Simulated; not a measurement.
**BaCuPt in the AlB2 type: electron–phonon coupling and resistivity**

Aim: how strongly do electrons couple to phonons in BaCuPt in the AlB2 type, and what resistivity does that give?

Calculated with an electronic-structure code; DFT PBE, scalar-relativistic, plane waves, PAW; PAW set soft_1.

The structure was built from a prototype and need not be the compound's stable phase.

## (1) Starting point

Symmetry: P-6m2, No. 187, hexagonal system. The conventional cell has a = 4.627 Å, b = 4.627 Å, c = 4.858 Å, α = 90.00°, β = 90.00°, γ = 120.00°. Ba has 6 Pt at 3.61 Å and 6 Cu at 3.61 Å nearest. Cu has 3 Pt at 2.67 Å and 6 Ba at 3.61 Å nearest. Pt has 3 Cu at 2.67 Å and 6 Ba at 3.61 Å nearest. Farther neighbours are not listed.

## (2) Relaxing cell and atoms

Lattice constant and positions set the bands and the force constants, so the cell is relaxed first.

The input, input.yaml:

```yaml
crystal:
  lattice:
    - [4.62692, 0.0, 0.0]
    - [-2.31346, 4.00703, 0.0]
    - [0.0, 0.0, 4.85827]
  atoms:
    - { symbol: Ba, position: [0.0, 0.0, 0.0] }
    - { symbol: Cu, position: [0.33333333, 0.66666667, 0.5] }
    - { symbol: Pt, position: [0.66666667, 0.33333333, 0.5] }
kpoints:
  mp_grid: { grid: [9, 9, 6] }
hamiltonian:
  xc: pbe
  pseudopotentials: { kind: paw, paw: { folder: soft_1 } }
scf:
  occupations: { method: gaussian, width: 0.1 }
output:
  forces: true
  stress: true
  eigenvalues: true
relax:
  adjacent_minimum: "off"
  f_tol: 0.005
  max_steps: 80
  cell: { stress_tol: 0.05 }
```

The run is started by

```
$ dft run input.yaml --threads 4 --pin off --max-ram 12288MiB --backend cpu --events-out ev --progress --plain --runs-dir out
```

Numbers of over 12 decimals in the logs are rounded to 6 here.

Output:

```text
Engine: dft, aarch64-unknown-linux-gnu
Pseudopotentials: kind: paw
Pseudopotential: Ba, paw, valence charge 10, recommended cutoff 420 eV (normal), soft_1/Ba.paw
Pseudopotential: Cu, paw, valence charge 19, recommended cutoff 420 eV (normal), soft_1/Cu.paw
Pseudopotential: Pt, paw, valence charge 18, recommended cutoff 420 eV (normal), soft_1/Pt.paw
Functional definition: PBE
  parameter kappa = 0.804
  parameter beta = 0.066725
  exchange = pbe_x(kappa = kappa, mu = beta*pi^2/3)
  correlation = pbe_c(beta = beta)
Crystal: 3 atoms, lattice volume = 90.073 Å³
Basis set: ecut = 420 eV, 1739 PW (Γ), exchange–correlation on 64×64×72 points (8 copies of the dense FFT grid, shifted against one another)
Bands: 29, of which v1, the nominal top of the filled ones, is band 24 counted from 1 (23 counted from 0)
Symmetry: 12 space group operations
Space group: P-6m2 (ITA 187), of the structure as read, at distance tolerance 4.5e-5 Å
k-points: 48 of 486 (time reversal used)
Non-local potential: Ba, projectors of the file, l = 0: 3, l = 1: 2, l = 2: 2, l = 3: 2
Non-local potential: Cu, projectors of the file, l = 0: 3, l = 1: 2, l = 2: 3, l = 3: 1
Non-local potential: Pt, projectors of the file, l = 0: 3, l = 1: 2, l = 2: 2, l = 3: 1
PAW form: soft (Blöchl's): semilocal exchange-correlation on the pseudo side does not see the compensation charge
PAW one-centre angular grid: Ba, 194 points (default); XC on 64 Gauss nodes
PAW one-centre angular grid: Cu, 590 points (default); XC on 64 Gauss nodes
PAW one-centre angular grid: Pt, 590 points (default); XC on 64 Gauss nodes
Initial density: superposition of atomic densities (chi_scale 0.1, normalization cell, long waves kept (reshape's long-wave potential 0.00 eV rms))
Initial wavefunctions: pseudopotential atomic-orbital guess
Functional: x = pbe(κ = 0.804, μ = 0.219515), c = pbe(β = 0.066725)
SCF iter   1: F=—  HF=-25108.320218 eV  |F-HF|=—  |Δ(HF+E_count)|=         —  Δρ=2.46e-1  dr2=8.23e1  ethr=3.10e-3  ⟨swp⟩=9.6  Hψ=7593  notcnv=0
preconditioner: auto → Kerker (q_TF=auto, 2.448 Å⁻¹)  [metal: Δε(μ)=0.015 eV  Ē_g=6.184 eV  σ=0.100 eV  W_gap=0.08  n_scr=20 (ndim 8)  ℏωp=21.1 eV  f_vac=0.000  D(μ)=4.02/eV (n_scr^D=28)]
SCF iter   2: F=—  HF=-25102.026745 eV  |F-HF|=—  |Δ(HF+E_count)|=    6.29e0  Δρ=8.40e-2  dr2=1.19e1  ethr=3.10e-3  ⟨swp⟩=3.4  Hψ=3360  notcnv=0  defer=31
SCF iter   3: F=—  HF=-25100.832591 eV  |F-HF|=—  |Δ(HF+E_count)|=    1.19e0  Δρ=3.26e-2  dr2=1.50e0  ethr=3.10e-3  ⟨swp⟩=3.1  Hψ=2675  notcnv=0  defer=45
SCF iter   4: F=—  HF=-25100.677181 eV  |F-HF|=—  |Δ(HF+E_count)|=   1.55e-1  Δρ=9.66e-3  dr2=2.42e-1  ethr=3.10e-3  ⟨swp⟩=2.0  Hψ=1525  notcnv=0  defer=44
SCF iter   5: F=—  HF=-25100.637563 eV  |F-HF|=—  |Δ(HF+E_count)|=   3.96e-2  Δρ=5.59e-3  dr2=3.59e-2  ethr=5.15e-4  ⟨swp⟩=2.8  Hψ=2163  notcnv=0  defer=52
SCF iter   6: F=—  HF=-25100.629884 eV  |F-HF|=—  |Δ(HF+E_count)|=   7.68e-3  Δρ=1.94e-3  dr2=4.21e-3  ethr=7.64e-5  ⟨swp⟩=2.2  Hψ=1927  notcnv=0  defer=52
SCF iter   7: F=—  HF=-25100.629423 eV  |F-HF|=—  |Δ(HF+E_count)|=   4.61e-4  Δρ=9.59e-4  dr2=1.07e-3  ethr=8.95e-6  ⟨swp⟩=1.6  Hψ=1468  notcnv=0  defer=52
SCF iter   8: F=—  HF=-25100.629420 eV  |F-HF|=—  |Δ(HF+E_count)|=   3.09e-6  Δρ=6.92e-4  dr2=3.05e-4  ethr=2.27e-6  ⟨swp⟩=2.0  Hψ=2030  notcnv=0  defer=52
SCF iter   9: F=—  HF=-25100.629415 eV  |F-HF|=—  |Δ(HF+E_count)|=   5.47e-6  Δρ=2.56e-4  dr2=5.14e-5  ethr=6.49e-7  ⟨swp⟩=1.0  Hψ=1338  notcnv=0  defer=52
SCF iter  10: F=—  HF=-25100.629423 eV  |F-HF|=—  |Δ(HF+E_count)|=   8.02e-6  Δρ=4.23e-5  dr2=3.01e-6  ethr=1.09e-7  ⟨swp⟩=1.4  Hψ=1403  notcnv=0  defer=52
SCF iter  11: F=—  HF=-25100.629422 eV  |F-HF|=—  |Δ(HF+E_count)|=   3.41e-7  Δρ=1.15e-5  dr2=2.59e-7  ethr=6.41e-9  ⟨swp⟩=2.0  Hψ=1733  notcnv=0  defer=52
SCF iter  12: F=-25100.629422 eV  HF=-25100.629422 eV  |F-HF|=1.74e-9  |Δ(HF+E_count)|=   1.37e-8  Δρ=2.51e-6  dr2=1.31e-8  ethr=2.13e-10  ⟨swp⟩=11.8  Hψ=6533  notcnv=0
SCF 1 converged in 12 iterations: F = -25100.629422 eV  dr2 = 1.31e-8
  greatest PAW one-centre occupation: 1.000 electrons in one spin orbital (limit 2), on the Pt atom at site 2 (counted from 0), in its partial waves of l = 0
relax step   1: F+E_penalty+E_count = -25100.62942243 eV  Δ(F+E_penalty+E_count) = +0.000e0 eV  max|allowed force component| = 4.124e-17 eV/Å  Δτ_max = 0.0000 Å  P = -6.861 GPa  Ω = 90.073 Å³  (12 SCF iters, dr2 threshold 1.00e-7 eV, accepted)
Crystal: 3 atoms, lattice volume = 77.721 Å³
Basis set: ecut = 420 eV, 1545 PW (Γ), exchange–correlation on 64×64×72 points (8 copies of the dense FFT grid, shifted against one another)
Initial density: handed on by an earlier stage of this run
Initial wavefunctions: those handed on with the density
iter 1 solved again at ethr=2.96e-3 eV; its pass at ethr=3.10e-3 eV (dr2=1.39e0 eV) is discarded
SCF iter   1: F=—  HF=-25101.171549 eV  |F-HF|=—  |Δ(HF+E_count)|=         —  Δρ=3.99e-2  dr2=1.40e0  ethr=2.96e-3  ⟨swp⟩=1.0  Hψ=7966  notcnv=0
preconditioner: auto → Kerker (q_TF=auto, 2.509 Å⁻¹)  [metal: Δε(μ)=0.005 eV  Ē_g=7.346 eV  σ=0.100 eV  W_gap=0.03  n_scr=20 (ndim 8)  ℏωp=22.7 eV  f_vac=0.000  D(μ)=2.08/eV (n_scr^D=20)]
SCF iter   2: F=—  HF=-25101.019732 eV  |F-HF|=—  |Δ(HF+E_count)|=   1.52e-1  Δρ=1.22e-2  dr2=2.36e-1  ethr=2.96e-3  ⟨swp⟩=1.7  Hψ=1462  notcnv=0
SCF iter   3: F=—  HF=-25100.986065 eV  |F-HF|=—  |Δ(HF+E_count)|=   3.37e-2  Δρ=6.12e-3  dr2=5.03e-2  ethr=5.02e-4  ⟨swp⟩=1.6  Hψ=1797  notcnv=0  defer=16
SCF iter   4: F=—  HF=-25100.980115 eV  |F-HF|=—  |Δ(HF+E_count)|=   5.95e-3  Δρ=1.83e-3  dr2=7.00e-3  ethr=1.07e-4  ⟨swp⟩=1.3  Hψ=1461  notcnv=0  defer=17
SCF iter   5: F=—  HF=-25100.978679 eV  |F-HF|=—  |Δ(HF+E_count)|=   1.44e-3  Δρ=4.51e-4  dr2=2.02e-4  ethr=1.49e-5  ⟨swp⟩=2.0  Hψ=1907  notcnv=0  defer=18
SCF iter   6: F=—  HF=-25100.978712 eV  |F-HF|=—  |Δ(HF+E_count)|=   3.25e-5  Δρ=2.03e-4  dr2=3.75e-5  ethr=4.29e-7  ⟨swp⟩=2.0  Hψ=1956  notcnv=0  defer=23
SCF iter   7: F=—  HF=-25100.978714 eV  |F-HF|=—  |Δ(HF+E_count)|=   2.53e-6  Δρ=1.76e-4  dr2=1.63e-5  ethr=7.98e-8  ⟨swp⟩=2.0  Hψ=2476  notcnv=0  defer=26
SCF iter   8: F=—  HF=-25100.978713 eV  |F-HF|=—  |Δ(HF+E_count)|=   1.28e-6  Δρ=5.30e-5  dr2=1.39e-6  ethr=3.47e-8  ⟨swp⟩=2.7  Hψ=1851  notcnv=0  defer=26
SCF iter   9: F=-25100.978713 eV  HF=-25100.978713 eV  |F-HF|=3.73e-8  |Δ(HF+E_count)|=   1.44e-7  Δρ=9.51e-6  dr2=1.26e-7  ethr=6.38e-10  ⟨swp⟩=9.8  Hψ=6120  notcnv=0
SCF 2 converged in 9 iterations: F = -25100.978713 eV  dr2 = 1.26e-7
relax step   2: F+E_penalty+E_count = -25100.97871293 eV  Δ(F+E_penalty+E_count) = -3.493e-1 eV  max|allowed force component| = 1.354e-16 eV/Å  Δτ_max = 0.0000 Å  P = -1.253 GPa  Ω = 77.721 Å³  energy of the carried Pulay correction = +2.774e-3 eV  (9 SCF iters, dr2 threshold 3.00e-7 eV, accepted)
Crystal: 3 atoms, lattice volume = 75.181 Å³
Basis set: ecut = 420 eV, 1509 PW (Γ), exchange–correlation on 64×64×72 points (8 copies of the dense FFT grid, shifted against one another)
iter 1 solved again at ethr=1.01e-4 eV; its pass at ethr=3.10e-3 eV (dr2=4.76e-2 eV) is discarded
SCF iter   1: F=—  HF=-25100.996058 eV  |F-HF|=—  |Δ(HF+E_count)|=         —  Δρ=7.29e-3  dr2=4.81e-2  ethr=1.01e-4  ⟨swp⟩=1.0  Hψ=7565  notcnv=0
preconditioner: auto → Kerker (q_TF=auto, 2.523 Å⁻¹)  [metal: Δε(μ)=0.045 eV  Ē_g=7.698 eV  σ=0.100 eV  W_gap=0.24  n_scr=20 (ndim 8)  ℏωp=23.1 eV  f_vac=0.001  D(μ)=1.59/eV (n_scr^D=8)]
SCF iter   2: F=—  HF=-25100.990018 eV  |F-HF|=—  |Δ(HF+E_count)|=   6.04e-3  Δρ=2.24e-3  dr2=8.74e-3  ethr=1.01e-4  ⟨swp⟩=1.0  Hψ=1396  notcnv=0
SCF iter   3: F=—  HF=-25100.988612 eV  |F-HF|=—  |Δ(HF+E_count)|=   1.41e-3  Δρ=1.19e-3  dr2=1.96e-3  ethr=1.86e-5  ⟨swp⟩=2.3  Hψ=1844  notcnv=0
SCF iter   4: F=—  HF=-25100.988347 eV  |F-HF|=—  |Δ(HF+E_count)|=   2.65e-4  Δρ=4.57e-4  dr2=3.19e-4  ethr=4.17e-6  ⟨swp⟩=1.4  Hψ=1460  notcnv=0
SCF iter   5: F=—  HF=-25100.988275 eV  |F-HF|=—  |Δ(HF+E_count)|=   7.13e-5  Δρ=1.03e-4  dr2=8.37e-6  ethr=6.78e-7  ⟨swp⟩=2.0  Hψ=1952  notcnv=0
SCF iter   6: F=—  HF=-25100.988287 eV  |F-HF|=—  |Δ(HF+E_count)|=   1.16e-5  Δρ=5.22e-5  dr2=2.51e-6  ethr=1.78e-8  ⟨swp⟩=2.0  Hψ=2088  notcnv=0
SCF iter   7: F=—  HF=-25100.988287 eV  |F-HF|=—  |Δ(HF+E_count)|=   3.91e-7  Δρ=2.37e-5  dr2=6.78e-7  ethr=5.35e-9  ⟨swp⟩=2.0  Hψ=2522  notcnv=0
SCF iter   8: F=—  HF=-25100.988287 eV  |F-HF|=—  |Δ(HF+E_count)|=   5.28e-8  Δρ=1.13e-5  dr2=1.41e-7  ethr=6.38e-10  ⟨swp⟩=5.8  Hψ=5949  notcnv=0
SCF iter   9: F=-25100.988287 eV  HF=-25100.988287 eV  |F-HF|=8.64e-9  |Δ(HF+E_count)|=   7.06e-8  Δρ=2.80e-6  dr2=9.80e-9  ethr=3.00e-10  ⟨swp⟩=4.2  Hψ=4239  notcnv=0
SCF 3 converged in 9 iterations: F = -25100.988287 eV  dr2 = 9.80e-9
relax step   3: F+E_penalty+E_count = -25100.98828720 eV  Δ(F+E_penalty+E_count) = -9.574e-3 eV  max|allowed force component| = 8.360e-17 eV/Å  Δτ_max = 0.0000 Å  P = +0.498 GPa  Ω = 75.181 Å³  energy of the carried Pulay correction = +3.376e-3 eV  (9 SCF iters, dr2 threshold 3.00e-7 eV, accepted)
[...]
relax step   4: F+E_penalty+E_count = -25100.98912478 eV  Δ(F+E_penalty+E_count) = -8.376e-4 eV  max|allowed force component| = 5.819e-17 eV/Å  Δτ_max = 0.0000 Å  P = -0.009 GPa  Ω = 75.774 Å³  energy of the carried Pulay correction = +3.226e-3 eV  (7 SCF iters, dr2 threshold 3.00e-7 eV, accepted)
Basis set: ecut = 420 eV, 1509 PW (Γ), exchange–correlation on 60×60×64 points (8 copies of the dense FFT grid, shifted against one another)
Initial wavefunctions: pseudopotential atomic-orbital guess (no wavefunctions were taken with the density)
iter 1 solved again at ethr=1.65e-6 eV; its pass at ethr=3.10e-3 eV (dr2=7.77e-4 eV) is discarded
SCF iter   1: F=—  HF=-25100.985356 eV  |F-HF|=—  |Δ(HF+E_count)|=         —  Δρ=2.77e-4  dr2=1.33e-5  ethr=1.65e-6  ⟨swp⟩=2.5  Hψ=9611  notcnv=0
preconditioner: auto → Kerker (q_TF=auto, 2.520 Å⁻¹)  [metal: Δε(μ)=0.096 eV  Ē_g=7.736 eV  σ=0.100 eV  W_gap=0.47  n_scr=20 (ndim 8)  ℏωp=23.0 eV  f_vac=0.003  D(μ)=1.37/eV (n_scr^D=8)]
SCF iter   2: F=—  HF=-25100.985374 eV  |F-HF|=—  |Δ(HF+E_count)|=   1.85e-5  Δρ=3.66e-4  dr2=5.57e-5  ethr=2.82e-8  ⟨swp⟩=2.0  Hψ=2523  notcnv=0
SCF iter   3: F=—  HF=-25100.985361 eV  |F-HF|=—  |Δ(HF+E_count)|=   1.33e-5  Δρ=9.76e-5  dr2=2.25e-6  ethr=2.82e-8  ⟨swp⟩=2.0  Hψ=2521  notcnv=0
SCF iter   4: F=—  HF=-25100.985371 eV  |F-HF|=—  |Δ(HF+E_count)|=   9.73e-6  Δρ=1.56e-5  dr2=1.36e-7  ethr=4.79e-9  ⟨swp⟩=2.0  Hψ=2528  notcnv=0
SCF iter   5: F=—  HF=-25100.985371 eV  |F-HF|=—  |Δ(HF+E_count)|=   4.50e-7  Δρ=5.51e-6  dr2=1.27e-8  ethr=2.88e-10  ⟨swp⟩=2.5  Hψ=2467  notcnv=0
SCF iter   6: F=—  HF=-25100.985371 eV  |F-HF|=—  |Δ(HF+E_count)|=   2.70e-8  Δρ=9.01e-7  dr2=4.82e-10  ethr=2.70e-11  ⟨swp⟩=2.0  Hψ=2522  notcnv=0
SCF iter   7: F=—  HF=-25100.985371 eV  |F-HF|=—  |Δ(HF+E_count)|=  3.93e-10  Δρ=2.69e-7  dr2=1.36e-10  ethr=1.02e-12  ⟨swp⟩=2.0  Hψ=1946  notcnv=0
SCF iter   8: F=-25100.985371 eV  HF=-25100.985371 eV  |F-HF|=3.64e-12  |Δ(HF+E_count)|=  1.46e-11  Δρ=1.12e-7  dr2=1.94e-11  ethr=1.00e-12  ⟨swp⟩=4.5  Hψ=6202  notcnv=0
SCF 5 converged in 8 iterations: F = -25100.985371 eV  dr2 = 1.94e-11
relax step   5: F+E_penalty+E_count = -25100.98537114 eV  Δ(F+E_penalty+E_count) = +3.754e-3 eV  max|allowed force component| = 5.857e-17 eV/Å  Δτ_max = 0.0000 Å  P = -0.006 GPa  Ω = 75.774 Å³  stress off target by 2.01e-2 GPa  SCF on the basis re-selected at this cell (its energy is not comparable with the rows above)  (8 SCF iters)
basis re-selected at this cell: Δ(F+E_penalty+E_count) = +3.754e-3 eV, ΔP = +0.003 GPa vs the last step (what re-selecting the basis moved, of the pressure what is left beyond the Pulay correction that the steps carried, after the strain that the cell walked since its last selection, with what the two solves' SCF thresholds leave and, on support functions, any second-order correction that the steps lacked; it is no measure of the basis error at this ecutwfc). The dense FFT grid was sized anew with the basis: this SCF ran on 30×30×32 points, the steps before it on 32×32×36, so part of this shift can come from that change (see relax.cell in the input reference). [rest of the remark cut]
SCF converged after 8 iterations
Free energy (F): -25100.985371 eV
Harris-Foulkes:  -25100.985371 eV  (|F-HF|=3.64e-12)
Internal energy: -25100.978528 eV  (E = F + TS)
E sigma→0 (E₀):  -25100.981950 eV
Entropy (-TS):   -0.006843 eV (-2.281 meV/atom)
Fermi energy:    11.667223 eV
--- Per-component energies (eV) ---
  E_band       = -787.766021
  E_kinetic    = 1021.541417
  E_local      = -9106.756740  (includes V_loc(G=0)·N_el)
  E_nonlocal   = 1191.552752
  E_hartree    = 3852.525288
  E_xc         = -498.658909
  E_vxc        = -487.230648  (∫ρ·V_xc dr)
  E_paw        = -16499.641883  (= ΣΔE_a)
  E_vpaw       = -1111.925893  (= ΣTr[D̂ρ^β])
  E_aug_tail   = 0.002134  (compensation charges beyond the density's cutoff)
  E_ewald      = -5061.542588
  E_smearing   = -0.006843  (= −TS)
  E_closure    = -0.000000  (closes the sum)
  Σ components = -25100.985371   (vs F -25100.985371, Δ=0.00e0)
--- Forces (eV/Å), atoms counted from 1 ---
  atom   1  Ba     0.00000000     0.00000000     0.00000000
  atom   2  Cu     0.00000000    -0.00000000     0.00000000
  atom   3  Pt     0.00000000    -0.00000000     0.00000000
  max |Σ_I F_I| component: 4.63e-17 eV/Å
--- Stress (GPa, compression-positive) ---
        0.000729       0.000000       0.000000
       -0.000000       0.000729       0.000000
        0.000000       0.000000      -0.020106
  P = ⅓ Tr σ = -0.0062 GPa (-0.062 kbar)
--- Band table (eV; the first three rows and the last of 48) ---
  k-point 0: bands = [... 20 lower, 9.7185, 9.9304, 9.9304, 13.7762, 13.7762, 13.7929, 14.6169, 16.9837, ... 1 higher]
  k-point 1: bands = [... 20 lower, 9.7815, 9.9882, 9.9882, 12.8928, 14.0362, 14.0362, 14.9851, 16.7976, ... 1 higher]
  k-point 2: bands = [... 20 lower, 9.9235, 10.0661, 10.0661, 11.3137, 14.7603, 14.7603, 15.8911, 16.4634, ... 1 higher]
  k-point 47: bands = [... 20 lower, 10.0816, 10.3088, 10.7320, 11.0590, 13.1171, 13.1407, 13.4744, 17.1026, ... 1 higher]
--- Relaxed structure (4 steps of the walk, 4 accepted, 1 SCFs on fresh bases) ---
  F+E_penalty+E_count = -25100.98537114 eV   max|allowed force component| = 5.857e-17 eV/Å   (the final SCF, on the basis selected at the relaxed cell)
  cell:  # Å, volume = 75.7737 Å³
    - [4.396843, 0.0, 0.0]
    - [-2.198421, 3.807778, 0.0]
    - [0.0, 0.0, 4.525912]
  atoms:
    - { symbol: Ba, position: [0, 0, 0.0] }
    - { symbol: Cu, position: [0.333333, 0.666667, 0.5] }
    - { symbol: Pt, position: [0.666667, 0.333333, 0.5] }
```

Run time: 22 s. Hardware: 4 threads of Arm Neoverse V1, shared host; peak memory 0.51 GiB; 82 s of CPU time.

Step by step:

| step | energy less that of the first step (eV) | largest force component (eV/Å) | pressure (GPa) | volume (Å³) |
| --- | --- | --- | --- | --- |
| 1 | 0.0000 | 0.0000 | -6.86 | 90.07 |
| 2 | -0.3493 | 0.0000 | -1.25 | 77.72 |
| 3 | -0.3589 | 0.0000 | 0.50 | 75.18 |
| 4 | -0.3597 | 0.0000 | -0.01 | 75.77 |
| 5* | -0.3559 | 0.0000 | -0.01 | 75.77 |

Relaxation steps marked * repeat the geometry before them on a plane-wave basis chosen anew for their cell, so energy and pressure can jump there.

Forces are held to the 12 operations that the run works with; a distortion that breaks them can't arise in this run.

| conventional cell, symmetrised | before | after | change |
| --- | --- | --- | --- |
| a (Å) | 4.627 | 4.397 | -5.0 % |
| b (Å) | 4.627 | 4.397 | -5.0 % |
| c (Å) | 4.858 | 4.526 | -6.8 % |
| volume (Å³/atom) | 30.02 | 25.26 | -15.9 % |

The relaxed structure:

```cif
data_structure
_symmetry_space_group_name_H-M 'P 1'
_symmetry_Int_Tables_number 1
_cell_length_a 4.3968
_cell_length_b 4.3968
_cell_length_c 4.5259
_cell_angle_alpha 90.000
_cell_angle_beta 90.000
_cell_angle_gamma 120.000
_cell_volume 75.77
loop_
_atom_site_label
_atom_site_type_symbol
_atom_site_fract_x
_atom_site_fract_y
_atom_site_fract_z
_atom_site_occupancy
Ba1 Ba 0.00000 0.00000 0.00000 1
Cu2 Cu 0.33333 0.66667 0.50000 1
Pt3 Pt 0.66667 0.33333 0.50000 1
```

This step gave:

| Quantity | Value |
| --- | --- |
| pressure | -0.006216 GPa |
| volume per atom | 25.26 Å³/atom |
| metallic on mesh | yes |
| gap on the k-mesh | 0 eV |

The largest force is now zero by symmetry and the largest stress component 0.020 GPa.

## (3) Relaxation

The cell moved far, so the relaxation is started again from the new cell to confirm it.

input.yaml, the sections that differ from step 2:

```yaml
crystal:
  lattice:
    - [4.3968428214, 0.0, 0.0]
    - [-2.1984214107, 3.8077775798, 0.0]
    - [0.0, 0.0, 4.5259124975]
  atoms:
    - { symbol: Ba, position: [0.0, 0.0, 0.0] }
    - { symbol: Cu, position: [0.3333333333, 0.6666666667, 0.5] }
    - { symbol: Pt, position: [0.6666666667, 0.3333333333, 0.5] }
# kpoints, hamiltonian, scf, output, relax: as in step 2
```

Output:

```text
[the first part of the log is left out]
  E_vxc        = -487.230650  (∫ρ·V_xc dr)
  E_paw        = -16499.641924  (= ΣΔE_a)
  E_vpaw       = -1111.925827  (= ΣTr[D̂ρ^β])
  E_aug_tail   = 0.002134  (compensation charges beyond the density's cutoff)
  E_ewald      = -5061.542588
  E_smearing   = -0.006843  (= −TS)
  E_closure    = -0.000000  (closes the sum)
  Σ components = -25100.985371   (vs F -25100.985371, Δ=0.00e0)
[...]
--- Stress (GPa, compression-positive) ---
        0.000735       0.000000       0.000000
        0.000000       0.000735       0.000000
        0.000000       0.000000      -0.020108
  P = ⅓ Tr σ = -0.0062 GPa (-0.062 kbar)
--- Band table (eV; the first three rows and the last of 48) ---
[...]
--- Relaxed structure (1 steps of the walk, 1 accepted, 1 SCFs on fresh bases) ---
[...]
cell:  # Å, volume = 75.7737 Å³
    - [4.396843, 0.0, 0.0]
    - [-2.198421, 3.807778, 0.0]
    - [0.0, 0.0, 4.5259124975]
  atoms:
    - { symbol: Ba, position: [0.0, 0.0, 0.0] }
    - { symbol: Cu, position: [0.333333, 0.666667, 0.5] }
    - { symbol: Pt, position: [0.666667, 0.333333, 0.5] }
```

Run time: 8.2 s. Hardware: 4 threads; peak memory 0.47 GiB.

Little changed from the start: no atom moved by 0.005 Å and no cell edge by 0.1 %.

Numbers from this step:

- pressure: -0.006213 GPa

The largest force is now zero by symmetry and the largest stress component 0.020 GPa.

## (4) Tight relaxation

No force is left; the cell is relaxed once more with another smearing and tight thresholds.

input.yaml, as its differences from that of step 3:

```diff
@@ -15,3 +15,3 @@
 scf:
-  occupations: { method: gaussian, width: 0.1 }
+  occupations: { method: methfessel_paxton, width: 0.2 }
 output:
@@ -22,4 +22,4 @@
   adjacent_minimum: "off"
-  f_tol: 0.005
-  max_steps: 80
-  cell: { stress_tol: 0.05 }
+  f_tol: 0.001
+  max_steps: 60
+  cell: { stress_tol: 0.01 }
```

Output:

```text
[the first part of the log is left out]
  E_vxc        = -487.231795  (∫ρ·V_xc dr)
  E_paw        = -16499.643047  (= ΣΔE_a)
  E_vpaw       = -1111.928719  (= ΣTr[D̂ρ^β])
  E_aug_tail   = 0.002134  (compensation charges beyond the density's cutoff)
  E_ewald      = -5061.542588
  E_smearing   = -0.001152  (= −TS)
  E_closure    = 0.000000  (closes the sum)
  Σ components = -25100.981715   (vs F -25100.981715, Δ=0.00e0)
[...]
--- Stress (GPa, compression-positive) ---
       -0.006622      -0.000000       0.000000
        0.000000      -0.006622       0.000000
        0.000000       0.000000      -0.005176
  P = ⅓ Tr σ = -0.0061 GPa (-0.061 kbar)
--- Band table (eV; the first three rows and the last of 48) ---
[...]
--- Relaxed structure (1 steps of the walk, 1 accepted, 1 SCFs on fresh bases) ---
[...]
cell:  # Å, volume = 75.7737 Å³
    - [4.396843, 0.0, 0.0]
    - [-2.198421, 3.807778, 0.0]
    - [0.0, 0.0, 4.5259124975]
  atoms:
    - { symbol: Ba, position: [0.0, 0.0, 0.0] }
    - { symbol: Cu, position: [0.333333, 0.666667, 0.5] }
    - { symbol: Pt, position: [0.666667, 0.333333, 0.5] }
```

Elapsed: 8.2 s, on 4 threads; peak memory 0.47 GiB.

Little changed from the start: no atom moved by 0.005 Å and no cell edge by 0.1 %.

Numbers from this step:

```yaml
pressure: -0.006140 GPa
```

The largest force is now zero by symmetry and the largest stress component 0.0066 GPa, small enough for phonons.

[end of part 1 of 3]

[Logs are printed without paths, hosts, clocks, repeated set-up lines and the standing remarks that a program may print on its own settings, such as how far it seeks lower states.]

[Hosts, paths, dates, database ids (printed as entryN), source tags and the programs' standing remarks are cut or masked in the printed files.]
